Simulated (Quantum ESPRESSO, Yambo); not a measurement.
# Quasiparticle gap of BiTeI (1T monolayer (Janus)) in Yambo, part 3 of 3

How does a plane-wave GW calculation on BiTeI (1T monolayer (Janus)) run from the first input to the gap?

Quantum ESPRESSO 7.5 and Yambo 5.3.0; PBE and many-body steps on it, plane waves. Known limits of the many-body steps: not at the basis limit; no spin-orbit coupling.

So far. Step 3 (Bands along the symmetry lines): The gap is 1.524 eV, −0.010 eV from the run before at this level. Step 4 (Empty states on the mesh, 6×6×1 mesh, 163 bands): On this mesh the gap is 1.556 eV.

## (6) Screening and self-energy, 6×6×1 mesh, 163 bands, screening to 108.8 eV

Now the one-shot GW correction: screening in the RPA, then the self-energy of the levels asked for.

This step: G0W0 on PBE, plane waves, norm-conserving pseudopotentials.

Input file gw1.in:

```
HF_and_locXC
gw0
dyson
ppa
em1d
rim_cut
rim_w
RandQpts= 3000000
RandGvec= 100 RL
CUTGeo= "slab z"
RandGvecW= 9 RL
EXXRLvcs= 88 Ry
VXCRLvcs= 352 Ry
Chimod= "HARTREE"
% BndsRnXp
 1 | 163 |
%
NGsBlkXp= 8 Ry
% LongDrXp
 1 | 1 | 0 |
%
% GbndRnge
 1 | 163 |
%
DysSolver= "n"
ExtendOut
PPAPntXp= 27.21138 eV
% QPkrange
 2 | 2 | 35 | 38 |
 1 | 1 | 35 | 38 |
%
```

The run is started by

```
> OMP_NUM_THREADS=2 mpirun -n 4 yambo -F gw1.in -J gw1 -C gw1 > gw1.log
```

The log of the run:

```text
 Yambo, version 5.3.0

 [02] CORE Variables Setup
 =========================

  [... cell, symmetries and grids as in the set-up ...]

  [02.05] Energies & Occupations
  ==============================

  [X] === General ===
  [X] Electronic Temperature                        :  0.000000  0.000000 [eV K]
  [X] Bosonic    Temperature                        :  0.000000  0.000000 [eV K]
  [X] Finite Temperature mode                       : no
  [X] El. density                                   :  0.26517E+24 [cm-3]
  [X] Fermi Level                                   : -0.008867 [eV]

  [X] === Gaps and Widths ===
  [X] Conduction Band Min                           :  1.555872 [eV]
  [X] Valence Band Max                              :  0.000000 [eV]
  [X] Filled Bands                                  :   36
  [X] Empty Bands                                   :   37  163
  [X] Direct Gap                                    :  1.914790 [eV]
  [X] Direct Gap localized at k                     :  1
  [X] Indirect Gap                                  :  1.555872 [eV]
  [X] Indirect Gap between kpts                     :  2  1
  [X] Last valence band width                       :  0.645333 [eV]
  [X] 1st conduction band width                     :  1.414338 [eV]

 [03] Transferred momenta grid and indexing
 ==========================================

 IBZ Q-points                                      :   7
 BZ  Q-points                                      :   36

 K/Q-points units:
 rlu = crystal or reduced units; cc = cartesian coordinates; iku = interal k-units

 Q [1]          [rlu]:  0.000000  0.000000  0.000000
 Q [2]          [rlu]: -0.80264E-18  0.16667       0.0000
 Q [3]          [rlu]: -0.16053E-17  0.33333       0.0000
 Q [4]          [rlu]:  0.24079E-17 -0.50000       0.0000
 Q [5]          [rlu]:  0.166667  0.166667  0.000000
 Q [6]          [rlu]:  0.166667  0.333333  0.000000
 Q [7]          [rlu]:  0.333333  0.333333  0.000000

 [04] Coloumb potential Random Integration (RIM)
 ===============================================

 Performing RIM of v_slab

  [04.01] RIM initialization
  ==========================

  * Diagonal components only detected *

  8 x (sBL volume)        :  0.030083 [a.u.]
  sBZ random points       :  3000000
  Points outside the sBZ  :  24001124
  RL volume               :  0.135374 [a.u.]
  Integrated volume       :  0.135368 [a.u.]

  [04.02] RIM integrals
  =====================

  Gamma point sphere radius             :  0.033941 [a.u.]
  Points outside the sphere             :  2398760
  [Int_sBZ(q=0) 1/q^2]*(Vol_sBZ)^(-1/3) =:  7.437435
                                 should be <:  7.795600

  Summary of Coulomb integrals for non-metallic bands |Q|[au] RIM/Bare

  Q [1] 0.100000E-4 0.954056 * Q [2] 0.144551 0.974944
  Q [5] 0.250370 1.017279 * Q [3] 0.289102 1.019021
  Q [6] 0.382446 1.016144 * Q [4] 0.433653 1.013957
  Q [7] 0.500739 1.010902
  Non-periodic chartesian directions : none
  Optical renormalization            :  30.23562 [au]
  Polarizability dimension           : length

 [05] Coloumb potential CutOffslab
 =================================

 Cut directionsZ
 Slab Cutoff:Z
 Symmetry test passed : yes

 [06] Dipoles
 ============

  [06.01] Setup: observables and procedures
  =========================================

  [WARNING] [x,Vnl] slows the Dipoles computation. To neglect it rename the ns.kb_pp file

 [07] Dynamic Dielectric Matrix (PPA)
 ====================================

 [WR./gw1//ndb.pp]---------------------------------------------------------------
  Brillouin Zone Q/K grids (IBZ/BZ)                :    7   36    7   36
  RL vectors                                       :  29705 [WF]
  Coulomb cutoff potential                         : slab z
  Electronic Temperature                           :  0.000000 [K]
  Bosonic    Temperature                           :  0.000000 [K]
  PPA    diel. fun.  energies                      : Perdew, Burke & Ernzerhof(X)+Perdew, Burke & Ernzerhof(C)
  wavefunctions                                    : Perdew, Burke & Ernzerhof(X)+Perdew, Burke & Ernzerhof(C)
  Global Gauge                                     : length
  X matrix size                                    :   711
  X band range                                     :    1  163
  X e/h energy range                               : -1.000000 -1.000000 [eV]
  X Time ordering                                  : R
  X Hxc Kernel                                     : HARTREE
  X Drude frequency                                :  0.000000  0.000000
  X poles                                          :  100.0000 [o/o]
  RL vectors in the sum                            :  29705
  [r,Vnl] included                                 : yes
  Field direction                                  :  0.707107E-5  0.707107E-5   0.00000
  BZ energy Double Grid                            : no
  BZ energy DbGd points                            : 0
  BZ Q point size factor                           : -1.000000
  X Optical Averaged directions                    : none

 [08] Local Exchange-Correlation + Non-Local Fock
 ================================================

 [VXC] Plane waves :  203983
 [EXS] Plane waves :  25543

 QP @ state[ 1 ] K range:  1  2
 QP @ state[ 1 ] b range:   35   38

 [xc] Functional : Perdew, Burke & Ernzerhof(X)+Perdew, Burke & Ernzerhof(C)
 [xc] LIBXC used to calculate xc functional
  PP Number of Atomic Species                      :  3
  NLCC RL compoments                               :  203983
  PP Number of Atomic Species                      :  3
  NLCC RL compoments                               :  203983

 [xc] E_xc :  -59.21646 [Ha]
      E_xc :  -118.4329 [Ry]

  Local XC kind (lXC) : Perdew, Burke & Ernzerhof(X)+Perdew, Burke & Ernzerhof(C)
  Non-Local XC kind (nlXC) : Hartree-Fock

  Corrections @ K [1] :  [eV]
 <35|nlXC|35> = -14.88473  0.67431E-17 <35|lXC|35> = -12.99235 -0.94408E-16
 <36|nlXC|36> = -14.88473  0.51273E-17 <36|lXC|36> = -12.99236  0.31492E-30
 <37|nlXC|37> = -8.115718 -0.11185E-17 <37|lXC|37> = -11.21478  0.18882E-15
 <38|nlXC|38> = -8.835322 -0.17279E-18 <38|lXC|38> = -12.04238 -0.37763E-15

  Corrections @ K [2] :  [eV]
 <35|nlXC|35> = -15.22354 -0.92836E-17 <35|lXC|35> = -13.12758  0.94408E-16
 <36|nlXC|36> = -14.44124  0.31454E-17 <36|lXC|36> = -12.85971  0.23602E-16
 <37|nlXC|37> = -8.188241 -0.17816E-17 <37|lXC|37> = -11.36219  0.94408E-16
 <38|nlXC|38> = -8.922278  0.10036E-17 <38|lXC|38> = -12.30015 -0.15341E-15

 [09] Dyson equation: Newton solver
 ==================================

  [09.01] RIM-W interpolation
  ===========================

  [WARNING] RIM-W works only for 2D semiconductors with slab cutoff
  Found compatible q grid: 2D
  q_min[ 1 ]:  0.16667      0.12899E-11   0.0000     [rlu]
   0.166667  0.083333  0.000000 [iku]
  q_min[ 2 ]:  0.80264E-18  0.16667       0.0000     [rlu]
  -0.13043E-10  0.16667       0.0000     [iku]
  G-vectors :   9
  G-vectors loaded:   61
  Number of interpolated frequencies:  2

  Evaluating coefficients q = 0
  Evaluating coefficients q = 0

  [09.02] RIM-W integrals
  =======================

  8 x (sBL volume)        :  0.030083 [a.u.]
  sBZ random points       :  3000000
  Points outside the sBZ  :  24001124
  RL volume               :  0.135374 [a.u.]
  Integrated volume       :  0.135368 [a.u.]

  [09.03] RIM integrals
  =====================

  Comparison between head Wc = W - v averages: < Wc > [au] RIM-W/RIM

   < -Wc [Q = 1] > 0.302391E-1 0.416618E-4 * < -Wc [Q = 2] > 0.005392 0.005256
   < -Wc [Q = 3] > 0.001074 0.001057 * < -Wc [Q = 4] > 0.375942E-3 0.372609E-3
   < -Wc [Q = 5] > 0.001540 0.001512 * < -Wc [Q = 6] > 0.522471E-3 0.516988E-3
   < -Wc [Q = 7] > 0.249549E-3 0.247441E-3

  Comparison between head Wc = W - v averages: < Wc > [au] RIM-W/RIM

   < -Wc [G = 1,G`=0] > 0.302391E-1 0.416618E-4 * < -Wc [G = 2,G`=0] >-0.001415 0.000000
   < -Wc [G = 3,G`=0] >-0.001416 0.000000 * < -Wc [G = 4,G`=0] >-0.463506E-4  0.00000
   < -Wc [G = 5,G`=0] >-0.463221E-4  0.00000 * < -Wc [G = 6,G`=0] > 0.130362E-3  0.00000
   < -Wc [G = 7,G`=0] > 0.130335E-3  0.00000 * < -Wc [G = 8,G`=0] >-0.953980E-5  0.00000
   < -Wc [G = 9,G`=0] >-0.953919E-5  0.00000

 [10] G0W0 (W PPA)
 =================

 [  GW  ] Bands range     :    1  163
 [GW/PPA] G damping       :  0.100000 [eV]

 QP @ state[ 1 ] K range:  1  2
 QP @ state[ 1 ] b range:   35   38

  Sc/G bands                                       :    1  163
  Sc/G damping                                     :  0.100000 ev
  Sc bands terminator                              : no
  Sx RL components                                 :  25543

  QP @ state[ 1 ] K range                          :  1  2
  QP @ state[ 1 ] b range                          :   35   38
  GF energies kind                                 : Perdew, Burke & Ernzerhof(X)+Perdew, Burke & Ernzerhof(C)
  GF WF`s kind                                     : Perdew, Burke & Ernzerhof(X)+Perdew, Burke & Ernzerhof(C)
  Xs energies kind                                 : Perdew, Burke & Ernzerhof(X)+Perdew, Burke & Ernzerhof(C)
  Xs WF`s kind                                     : Perdew, Burke & Ernzerhof(X)+Perdew, Burke & Ernzerhof(C)

 [14] Game Over & Game summary
```

Numbers from this step:

- G0W0 gap on the points computed: 2.488 eV
- starting gap on the mesh: 1.556 eV
- k of the valence top: 0, 0.1667, 0
- k of the conduction bottom: 0, 0, 0
- least direct G0W0 gap on the computed points: 2.903 eV
- Z at the valence top: 0.7551
- Z at the conduction bottom: 0.7695

The gap on the mesh goes from 1.56 eV to 2.49 eV, a correction of +0.93 eV. The start differs from the 1.53 eV found before because the two sample other k points.

Limits: finite bands, cutoff and mesh; no spin-orbit coupling. v1 is the top filled band, c1 the lowest empty one. Levels before and after the correction, in eV, zero at the valence-band top of each column:

```csv
,conduction bottom,valence top
Kohn-Sham,1.56,0.00
G0W0,2.49,0.00
```

```csv
,level,energy (eV)
Kohn-Sham,Γ v2-v1,-0.359
Kohn-Sham,Γ c1,1.556
Kohn-Sham,Γ c2,2.290
Kohn-Sham,(0 0.167 0) v2,-0.391
Kohn-Sham,(0 0.167 0) v1,0.000
Kohn-Sham,(0 0.167 0) c1,2.006
Kohn-Sham,(0 0.167 0) c2,2.649
G0W0,Γ v2-v1,-0.415
G0W0,Γ c1,2.488
G0W0,Γ c2,3.319
G0W0,(0 0.167 0) v2,-0.464
G0W0,(0 0.167 0) v1,0.000
G0W0,(0 0.167 0) c1,2.974
G0W0,(0 0.167 0) c2,3.723
```

## (7) Where the time went

Times are wall times on the hardware named with each run, good to a factor of about two.

```csv
step,time,memory (GiB)
ground state,62 s,2.1
bands along the symmetry lines,27 s,1.9
empty states on the mesh,93 s,2.0
```

## (8) Summary of results

```
PBE gap                              : 1.52 eV, indirect
G0W0 gap on the mesh                 : 2.49 eV
G0W0 gap over the zone (rigid shift) : 2.46 eV
GW settings                          : 6×6×1 mesh, 163 bands, screening to 108.8 eV, Godby-Needs plasmon pole
known limits                         : not at the basis limit; no spin-orbit coupling
```

In words: G0W0 moves the gap on the mesh from 1.56 eV to 2.49 eV (+0.93 eV), with Z of 0.76 and 0.77 at the edges. The mesh misses the band edges by 0.03 eV in all; a rigid shift gives 2.46 eV for the zone. Only 2 of the mesh's irreducible points were corrected, so a valley elsewhere could overtake. The dearest step here is «screening and self-energy». Bands and cutoff are finite, so the gap is not at the basis limit. The miss can reach some tenths of an eV and take either sign; the mesh is an error of its own. In the G0W0 run levels were corrected at 2 k points alone, so a gap called «on the mesh» is the least over those, and an edge elsewhere would be missed. Where an edge is built on 6p states of lead, bismuth or thallium, scalar-relativistic gaps usually stand too wide, by a few tenths to over one eV. The many-body steps are scalar-relativistic: spin-orbit coupling is not in them.

[Paths, hosts, dates, memory and timing lines, banners, echoed tables and standing remarks are left out of the program output.]

[Logs are printed without paths, hosts, clocks, repeated set-up lines and the standing remarks that a program may print on its own settings, such as how far it seeks lower states.]

[Runs of the session that timed out or met a known fault of the program may be left out.]

[Hosts, paths, dates, database ids (printed as entryN), source tags and the programs' standing remarks are cut or masked in the printed files.]
